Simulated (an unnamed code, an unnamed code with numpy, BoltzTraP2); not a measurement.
## NaScSe2 (invented, CuAu-ordered zincblende type): Seebeck coefficient, 900 K against p-type doping, fitted and tested on a withheld row

System: NaScSe2 (invented, CuAu-ordered zincblende type), 1 Na, 1 Sc and 2 Se in the cell, space group P-4m2. Cell as run: a = 4.143, b = 4.143, c = 6.673 Å, angles 90.0, 90.0, 90.0°, 4 atoms. From the study “Carriers in NaScSe2 (invented, CuAu-ordered zincblende type)”.

Method: DFT LDA, scalar-relativistic, plane waves, PAW (unnamed code). Settings shared by all rows: cutoff 420 eV. Semilocal functionals usually give gaps that are too small, and light masses that are too light along with them. Spin–orbit coupling is left out, which can shift and split bands of the heavier elements. The structure was built on a prototype and is not known to exist; its stability against other structures was not tested.

Boltzmann transport in rigid bands with a constant relaxation time, without phonon drag. Mean of the diagonal.

The table, with one value held back:

| p-type doping (cm⁻³) | Seebeck coefficient, 900 K (μV/K) |
| --- | --- |
| 1.000e17 | 1031.5 |
| 1.000e18 | ? |
| 3.000e18 | 739.5 |
| 1.000e19 | 635.8 |
| 3.000e19 | 541.1 |
| 1.000e20 | 437.4 |
| 3.000e20 | 342.8 |
| 1.000e21 | 239.3 |

**Question.** Choose a law, fit it, and give the withheld Seebeck coefficient, 900 K (p-type doping = 1.000e18 cm⁻³).

**Law.** For a non-degenerate semiconductor the Seebeck coefficient moves by (k/e) ln 10 = 198 μV/K for each decade of carriers, a straight line in log10 n. Only rows with |S| over 200 μV/K (a picked bound, near the onset of degeneracy) and past any maximum of |S| are used. In symbols, S = c0 + c1 log10 n, with Seebeck coefficient, 900 K in μV/K.

**Fit.** Least squares on 7 rows: the means are 19.3473 for log10 n and 566.771 for the value; the sums about the means are Sxx = 10.8383 and Sxy = -2147.16. So c1 = Sxy/Sxx = -198.108 and c0 = 566.771 − c1 × 19.3473 = 4399.62.

| p-type doping (cm⁻³) | log10 n | computed | fit | computed − fit |
| --- | --- | --- | --- | --- |
| 1.000e17 | 17 | 1031.5 | 1031.78 | -0.28 |
| 3.000e18 | 18.477 | 739.5 | 739.18 | 0.32 |
| 1.000e19 | 19 | 635.8 | 635.57 | 0.23 |
| 3.000e19 | 19.477 | 541.1 | 541.07 | 0.03 |
| 1.000e20 | 20 | 437.4 | 437.46 | -0.06 |
| 3.000e20 | 20.477 | 342.8 | 342.96 | -0.16 |
| 1.000e21 | 21 | 239.3 | 239.35 | -0.05 |

The slope is -198 μV/K a decade, 100 % of the non-degenerate 198.

**Prediction.** At p-type doping = 1.000e18 cm⁻³, log10 n = 18, so the law predicts 833.68 μV/K. The computed value is 834.2 μV/K, 0.52 above the prediction (0.1 % of it). The row lies between fitted rows, so this is an interpolation. The miss is 2.7 times the rms residual of the fit, 0.20.

Measured cost of this study's runs, whether or not they are used above (unnamed code, LDA, NaScSe2, 4 atoms, cutoff 420 eV), all on 2 threads of Intel Xeon Platinum 8488C (Sapphire Rapids), shared host:

| run | k-mesh | dense mesh | runs | wall time |
| --- | --- | --- | --- | --- |
| SCF | 4×4×4 | – | 1 | 3.5 s |
| cell relaxation | 4×4×4 | – | 1 | 32 s |
| cell relaxation | 8×8×4 | – | 2 | 16 to 29 s each |
| SCF, dense-mesh levels and bands, from a saved state | 8×8×4 | 14×14×10 | 1 | 35 s |
| SCF and states at listed k-points, from a saved state | 8×8×4 | – | 1 | 31 s |

[Hosts, paths, dates, database ids (printed as entryN), source tags and the programs' standing remarks are cut or masked in the printed files.]
